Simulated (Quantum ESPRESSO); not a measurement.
# Si (4H polytype, cell built by hand): band edges, effective masses and transport, part 2 of 7

Aim: where do the bands of Si (4H polytype, cell built by hand) have their extrema, how heavy are electrons and holes, and what Seebeck coefficient follows?

Quantum ESPRESSO 7.5; DFT PBEsol, scalar-relativistic, plane waves, GBRV ultrasoft pseudopotentials.

So far, gap on the ground-state mesh (eV): step 2 (a first look on a coarse mesh) 0.426.

This is not the structure that Si takes at ambient pressure and room temperature (diamond type); it is a model or a phase of other conditions.

## Step 3: Relaxing the structure

Band edges move by tens of meV for each per cent of volume, so cell and ions are relaxed before anything is read from the bands.

File relax.in:

```
 &control
    calculation='vc-relax',
    prefix='x',
    outdir='./tmp',
    pseudo_dir='./pseudo',
    tprnfor=.true.,
    tstress=.true.,
    forc_conv_thr=2.0d-05,
    etot_conv_thr=1.0d-07,
    nstep=40,
 /
 &system
    ibrav=0,
    nat=8,
    ntyp=1,
    ecutwfc=40.0,
    ecutrho=240.0,
    occupations='fixed',
    nbnd=18,
 /
 &electrons
    conv_thr=1.0d-11,
    mixing_beta=0.7,
    electron_maxstep=100,
 /
 &ions
 /
 &cell
    press_conv_thr=0.1,
 /
ATOMIC_SPECIES
 Si     28.0850  Si.upf
CELL_PARAMETERS angstrom
     3.840000000    0.000000000    0.000000000
    -1.920000000    3.325538000    0.000000000
     0.000000000    0.000000000   12.541387000
ATOMIC_POSITIONS crystal
 Si     0.666667000   0.333333000   0.656250000
 Si     0.000000000   0.000000000   0.906250000
 Si     0.333333000   0.666667000   0.156250000
 Si     0.000000000   0.000000000   0.406250000
 Si     0.666667000   0.333333000   0.843750000
 Si     0.000000000   0.000000000   0.093750000
 Si     0.333333000   0.666667000   0.343750000
 Si     0.000000000   0.000000000   0.593750000
K_POINTS automatic
 9 9 4 0 0 0
```

Launch:

```
$ OMP_NUM_THREADS=1 mpirun -n 4 pw.x -nk 4 -in relax.in > relax.out
```

The program printed:

```text
[banner, memory and clock lines left out]
Program PWSCF v.7.5

     Message from routine setup:
     using ibrav=0 with symmetry is DISCOURAGED, use correct ibrav instead

     G-vector sticks info

     bravais-lattice index     =            0
     lattice parameter (alat)  =       7.2565  a.u.
     unit-cell volume          =    1080.7750 (a.u.)^3
     number of atoms/cell      =            8
     number of atomic types    =            1
     number of electrons       =        32.00
     number of Kohn-Sham states=           18
     kinetic-energy cutoff     =      40.0000  Ry
     charge density cutoff     =     240.0000  Ry
     scf convergence threshold =      1.0E-11
     mixing beta               =       0.7000
     number of iterations used =            8  plain     mixing
     energy convergence thresh.=      1.0E-07
     force convergence thresh. =      2.0E-05
     press convergence thresh. =      1.0E-01
     Exchange-correlation= SLA  PW   PSX  PSC
                           (   1   4  10   8   0   0   0)
     nstep                     =           40

     celldm(1)=   7.256548  celldm(2)=   0.000000  celldm(3)=   0.000000
     celldm(4)=   0.000000  celldm(5)=   0.000000  celldm(6)=   0.000000

     crystal axes: (cart. coord. in units of alat)
               a(1) = (   1.000000   0.000000   0.000000 )
               a(2) = (  -0.500000   0.866026   0.000000 )
               a(3) = (   0.000000   0.000000   3.265986 )

     reciprocal axes: (cart. coord. in units 2 pi/alat)
               b(1) = (  1.000000  0.577350 -0.000000 )
               b(2) = (  0.000000  1.154700  0.000000 )
               b(3) = (  0.000000 -0.000000  0.306186 )

     PseudoPot. # 1 for Si read from file:
     ./pseudo/Si.upf
     Pseudo is Ultrasoft + core correction, Zval =  4.0
     Using radial grid of  899 points,  6 beta functions with:
                l(1) =   0
                l(2) =   0
                l(3) =   1
                l(4) =   1
                l(5) =   2
                l(6) =   2
     Q(r) pseudized with  8 coefficients,  rinner =    0.900   0.900   0.900
                                                       0.900   0.900

     atomic species   valence    mass     pseudopotential
     Si                4.00    28.08500     Si( 1.00)

     24 Sym. Ops., with inversion, found (12 have fractional translation)

   Cartesian axes

     site n.     atom                  positions (alat units)
         1        Si     tau(   1) = (   0.5000005   0.2886749   2.1433034  )
         2        Si     tau(   2) = (   0.0000000   0.0000000   2.9598000  )
         3        Si     tau(   3) = (  -0.0000005   0.5773506   0.5103103  )
         4        Si     tau(   4) = (   0.0000000   0.0000000   1.3268069  )
         5        Si     tau(   5) = (   0.5000005   0.2886749   2.7556759  )
         6        Si     tau(   6) = (   0.0000000   0.0000000   0.3061862  )
         7        Si     tau(   7) = (  -0.0000005   0.5773506   1.1226828  )
         8        Si     tau(   8) = (   0.0000000   0.0000000   1.9391793  )

     number of k points=    36
                       cart. coord. in units 2pi/alat
        k(    1) = (   0.0000000   0.0000000   0.0000000), wk =   0.0061728
        k(    2) = (   0.0000000   0.0000000   0.0765466), wk =   0.0123457
        k(    3) = (   0.0000000   0.0000000  -0.1530931), wk =   0.0061728
        k(    4) = (   0.0000000   0.1283000   0.0000000), wk =   0.0370370
        k(    5) = (   0.0000000   0.1283000   0.0765466), wk =   0.0740741
        k(    6) = (   0.0000000   0.1283000  -0.1530931), wk =   0.0370370
        k(    7) = (   0.0000000   0.2566001   0.0000000), wk =   0.0370370
        k(    8) = (   0.0000000   0.2566001   0.0765466), wk =   0.0740741
        k(    9) = (   0.0000000   0.2566001  -0.1530931), wk =   0.0370370
        k(   10) = (   0.0000000   0.3849001   0.0000000), wk =   0.0370370
        k(   11) = (   0.0000000   0.3849001   0.0765466), wk =   0.0740741
        k(   12) = (   0.0000000   0.3849001  -0.1530931), wk =   0.0370370
        k(   13) = (   0.0000000   0.5132002   0.0000000), wk =   0.0370370
        k(   14) = (   0.0000000   0.5132002   0.0765466), wk =   0.0740741
        k(   15) = (   0.0000000   0.5132002  -0.1530931), wk =   0.0370370
        k(   16) = (   0.1111111   0.1924501   0.0000000), wk =   0.0370370
[...]
Dense  grid:    67839 G-vectors     FFT dimensions: (  36,  36, 120)

     Smooth grid:    36977 G-vectors     FFT dimensions: (  30,  30,  96)

     Initial potential from superposition of free atoms

     starting charge      31.9948, renormalised to      32.0000
     Starting wfcs are   32 randomized atomic wfcs

     per-process dynamical memory:    60.5 Mb

     Self-consistent Calculation

     iteration #  1     ecut=    40.00 Ry     beta= 0.70
     Davidson diagonalization with overlap
     ethr =  1.00E-02,  avg # of iterations =  2.5

     Threshold (ethr) on eigenvalues was too large:
     Diagonalizing with lowered threshold

     Davidson diagonalization with overlap
     ethr =  6.31E-04,  avg # of iterations =  1.1

     total energy              =     -76.46603138 Ry
     estimated scf accuracy    <       0.21675543 Ry

     iteration #  2     ecut=    40.00 Ry     beta= 0.70
     Davidson diagonalization with overlap
     ethr =  6.77E-04,  avg # of iterations =  1.0

     total energy              =     -76.47615309 Ry
     estimated scf accuracy    <       0.00777140 Ry

     iteration #  3     ecut=    40.00 Ry     beta= 0.70
     Davidson diagonalization with overlap
     ethr =  2.43E-05,  avg # of iterations =  6.9

     total energy              =     -76.47785991 Ry
     estimated scf accuracy    <       0.00027822 Ry

     iteration #  4     ecut=    40.00 Ry     beta= 0.70
     Davidson diagonalization with overlap
     ethr =  8.69E-07,  avg # of iterations =  5.1

     total energy              =     -76.47801956 Ry
     estimated scf accuracy    <       0.00041050 Ry

     iteration #  5     ecut=    40.00 Ry     beta= 0.70
     Davidson diagonalization with overlap
     ethr =  8.69E-07,  avg # of iterations =  2.2

     total energy              =     -76.47810268 Ry
     estimated scf accuracy    <       0.00000121 Ry

     iteration #  6     ecut=    40.00 Ry     beta= 0.70
     Davidson diagonalization with overlap
     ethr =  3.79E-09,  avg # of iterations =  6.3

     total energy              =     -76.47810595 Ry
     estimated scf accuracy    <       0.00000214 Ry

     iteration #  7     ecut=    40.00 Ry     beta= 0.70
     Davidson diagonalization with overlap
[...]
k(   29) = (   0.2226870   0.3857052   0.0762671), wk =   0.0740741
        k(   30) = (   0.2226870   0.3857052  -0.1525342), wk =   0.0370370
        k(   31) = (   0.2226870   0.5142736   0.0000000), wk =   0.0740741
        k(   32) = (   0.2226870   0.5142736   0.0762671), wk =   0.1481481
        k(   33) = (   0.2226870   0.5142736  -0.1525342), wk =   0.0740741
        k(   34) = (   0.3340305   0.5785578   0.0000000), wk =   0.0123457
        k(   35) = (   0.3340305   0.5785578   0.0762671), wk =   0.0246914
        k(   36) = (   0.3340305   0.5785578  -0.1525342), wk =   0.0123457

     Dense  grid:    67839 G-vectors     FFT dimensions: (  36,  36, 120)

     Smooth grid:    36905 G-vectors     FFT dimensions: (  30,  30,  96)

     Initial potential from superposition of free atoms

     starting charge      31.9948, renormalised to      32.0000
     Starting wfcs are   32 randomized atomic wfcs

     per-process dynamical memory:    61.1 Mb

     Self-consistent Calculation

[...]
c_bands:  1 eigenvalues not converged
[...]
total energy              =     -76.47839852 Ry
[...]
iteration #  7     ecut=    40.00 Ry     beta= 0.70
     Davidson diagonalization with overlap
     ethr =  3.13E-09,  avg # of iterations =  2.2

     total energy              =     -76.47839884 Ry
     estimated scf accuracy    <       0.00000047 Ry

     iteration #  8     ecut=    40.00 Ry     beta= 0.70
     Davidson diagonalization with overlap
     ethr =  1.47E-09,  avg # of iterations =  2.0

     total energy              =     -76.47839895 Ry
     estimated scf accuracy    <          1.5E-09 Ry

     iteration #  9     ecut=    40.00 Ry     beta= 0.70
     Davidson diagonalization with overlap
     ethr =  4.54E-12,  avg # of iterations =  6.6

     total energy              =     -76.47839895 Ry
     estimated scf accuracy    <          7.8E-09 Ry

     iteration # 10     ecut=    40.00 Ry     beta= 0.70
     Davidson diagonalization with overlap
     ethr =  4.54E-12,  avg # of iterations =  2.2

     total energy              =     -76.47839895 Ry
     estimated scf accuracy    <          6.9E-10 Ry

     iteration # 11     ecut=    40.00 Ry     beta= 0.70
     Davidson diagonalization with overlap
     ethr =  2.16E-12,  avg # of iterations =  2.0

     total energy              =     -76.47839896 Ry
     estimated scf accuracy    <          4.5E-12 Ry

     iteration # 12     ecut=    40.00 Ry     beta= 0.70
     Davidson diagonalization with overlap
     ethr =  1.00E-13,  avg # of iterations =  2.1

     total energy              =     -76.47839896 Ry
     estimated scf accuracy    <          1.3E-12 Ry

     iteration # 13     ecut=    40.00 Ry     beta= 0.70
     Davidson diagonalization with overlap
     ethr =  1.00E-13,  avg # of iterations =  1.0

     total energy              =     -76.47839896 Ry
     estimated scf accuracy    <          1.2E-13 Ry

     iteration # 14     ecut=    40.00 Ry     beta= 0.70
     Davidson diagonalization with overlap
     ethr =  1.00E-13,  avg # of iterations =  1.0

     End of self-consistent calculation

[...]
k =-0.0000-0.0000-0.1525 (  4632 PWs)   bands (ev):

[...]
k =-0.0000 0.1286 0.0000 (  4617 PWs)   bands (ev):

[...]
k =-0.0000 0.1286 0.0763 (  4631 PWs)   bands (ev):

[...]
k =-0.0000 0.1286-0.1525 (  4658 PWs)   bands (ev):

[...]
k =-0.0000 0.2571 0.0000 (  4625 PWs)   bands (ev):

[...]
k =-0.0000 0.2571 0.0763 (  4613 PWs)   bands (ev):

[...]
k =-0.0000 0.2571-0.1525 (  4626 PWs)   bands (ev):

[...]
k =-0.0000 0.3857 0.0000 (  4596 PWs)   bands (ev):

[...]
k =-0.0000 0.3857 0.0763 (  4604 PWs)   bands (ev):

[...]
k =-0.0000 0.3857-0.1525 (  4600 PWs)   bands (ev):

[...]
k =-0.0000 0.5143 0.0000 (  4608 PWs)   bands (ev):

[...]
k =-0.0000 0.5143 0.0763 (  4619 PWs)   bands (ev):

[...]
k =-0.0000 0.5143-0.1525 (  4610 PWs)   bands (ev):

[...]
k = 0.1113 0.1929-0.1525 (  4634 PWs)   bands (ev):

[...]
k = 0.1113 0.3214-0.1525 (  4602 PWs)   bands (ev):

[...]
k = 0.1113 0.4500-0.1525 (  4618 PWs)   bands (ev):

[...]
k = 0.1113 0.5786 0.0000 (  4592 PWs)   bands (ev):

[...]
k = 0.1113 0.5786 0.0763 (  4625 PWs)   bands (ev):

[...]
k = 0.1113 0.5786-0.1525 (  4612 PWs)   bands (ev):

[...]
k = 0.2227 0.3857 0.0000 (  4617 PWs)   bands (ev):

[...]
k = 0.2227 0.3857 0.0763 (  4611 PWs)   bands (ev):

[...]
7.9646   8.2591

          k = 0.2227 0.3857-0.1525 (  4610 PWs)   bands (ev):

[...]
8.1539   8.1539

          k = 0.2227 0.5143 0.0000 (  4614 PWs)   bands (ev):

[...]
7.5565   8.2242

          k = 0.2227 0.5143 0.0763 (  4616 PWs)   bands (ev):

[...]
7.7512   7.8943

          k = 0.2227 0.5143-0.1525 (  4610 PWs)   bands (ev):

    -3.2297  -3.2297  -2.2279  -2.2279  -1.0087  -1.0087  -0.1069  -0.1069
     1.9545   1.9545   2.5214   2.5214   3.1981   3.1981   4.2015   4.2015
     7.7520   7.7520

          k = 0.3340 0.5786 0.0000 (  4581 PWs)   bands (ev):

    -2.7015  -2.5223  -2.5223  -2.4046  -1.0463  -0.6831  -0.6831  -0.1738
     1.4053   1.4053   2.4784   2.4785   2.7624   3.5752   3.5752   4.4067
     7.9594   8.3804

          k = 0.3340 0.5786 0.0763 (  4614 PWs)   bands (ev):

    -2.6677  -2.5221  -2.5221  -2.4618  -0.9227  -0.6866  -0.6866  -0.3170
     1.4724   1.4724   2.3121   2.3121   2.9860   3.7308   3.7308   4.1174
     7.7399   7.7399

          k = 0.3340 0.5786-0.1525 (  4614 PWs)   bands (ev):

    -2.5755  -2.5755  -2.5219  -2.5219  -0.6901  -0.6901  -0.6290  -0.6290
     1.5626   1.5626   2.1438   2.1438   3.5239   3.5239   3.8692   3.8692
     7.4333   7.4333

     highest occupied, lowest unoccupied level (ev):     6.2680    6.7176

!    total energy              =     -76.47839896 Ry
     estimated scf accuracy    <          1.5E-16 Ry

     The total energy is the sum of the following terms:
     one-electron contribution =      20.36916218 Ry
     hartree contribution      =       4.41466043 Ry
     xc contribution           =     -34.10968893 Ry
     ewald contribution        =     -67.15253263 Ry

     convergence has been achieved in  14 iterations

     Forces acting on atoms (cartesian axes, Ry/au):

     atom    1 type  1   force =    -0.00000000   -0.00000000   -0.00000645
     atom    2 type  1   force =    -0.00000000   -0.00000000   -0.00000727
     atom    3 type  1   force =    -0.00000000    0.00000000   -0.00000645
     atom    4 type  1   force =     0.00000000    0.00000000   -0.00000727
     atom    5 type  1   force =    -0.00000000   -0.00000000    0.00000645
     atom    6 type  1   force =     0.00000000    0.00000000    0.00000727
     atom    7 type  1   force =     0.00000000   -0.00000000    0.00000645
     atom    8 type  1   force =     0.00000000   -0.00000000    0.00000727

     Total force =     0.000019     Total SCF correction =     0.000000

     Computing stress (Cartesian axis) and pressure

          total   stress  (Ry/bohr**3)                   (kbar)     P=       -0.00
  -0.00000006  -0.00000000   0.00000000           -0.01       -0.00        0.00
  -0.00000000  -0.00000006   0.00000000           -0.00       -0.01        0.00
   0.00000000   0.00000000   0.00000002            0.00        0.00        0.00

     XML data file, charge density, pseudopotentials, collected wavefunctions
```

It took 3.1 min on 4 MPI ranks of Arm Neoverse V1, shared host; peak memory 0.17 GiB.

Relaxation path:

```csv
step,energy less that of the first step (eV),largest force (eV/Å),volume (Å³)
1,0.0000,0.1323,160.15
2,-0.0024,0.0642,160.12
3,-0.0037,0.0370,160.07
4,-0.0039,0.0216,160.06
5,-0.0040,0.0104,160.07
6,-0.0040,0.0057,160.07
7,-0.0040,0.0028,160.07
8,-0.0040,0.0006,160.07
9,-0.0040,0.0002,160.07
10,-0.0040,0.0002,160.07
```

```
conventional cell, symmetrised  before   after  change
                         a (Å)   3.840   3.832  -0.2 %
                         b (Å)   3.840   3.832  -0.2 %
                         c (Å)  12.541  12.587  +0.4 %
              volume (Å³/atom)   20.02   20.01  -0.1 %
```

The relaxed structure:

```cif
data_structure
_symmetry_space_group_name_H-M 'P 1'
_symmetry_Int_Tables_number 1
_cell_length_a 3.8320
_cell_length_b 3.8320
_cell_length_c 12.5873
_cell_angle_alpha 90.000
_cell_angle_beta 90.000
_cell_angle_gamma 120.000
_cell_volume 160.07
loop_
_atom_site_label
_atom_site_type_symbol
_atom_site_fract_x
_atom_site_fract_y
_atom_site_fract_z
_atom_site_occupancy
Si1 Si 0.66667 0.33333 0.65592 1
Si2 Si 0.00000 0.00000 0.90675 1
Si3 Si 0.33333 0.66667 0.15592 1
Si4 Si 0.00000 0.00000 0.40675 1
Si5 Si 0.66667 0.33333 0.84408 1
Si6 Si 0.00000 0.00000 0.09325 1
Si7 Si 0.33333 0.66667 0.34408 1
Si8 Si 0.00000 0.00000 0.59325 1
```

Numbers from this step:

| Quantity | Value |
| --- | --- |
| free energy | -1040.5416 eV |
| energy per atom | -130.0677 eV |
| volume per atom | 20.01 Å³ |
| pressure | -6.67e-4 GPa |
| gap on the ground-state mesh | 0.4496 eV |

The relaxation ends with a largest force of 1.9e-4 eV/Å.

(Part 2 of 7 ends here.)

[Launcher and loader lines and one remark on files are left out of these logs.]

[Logs are printed without paths, hosts, clocks, repeated set-up lines and the standing remarks that a program may print on its own settings, such as how far it seeks lower states.]

[Hosts, paths, dates, database ids (printed as entryN), source tags and the programs' standing remarks are cut or masked in the printed files.]
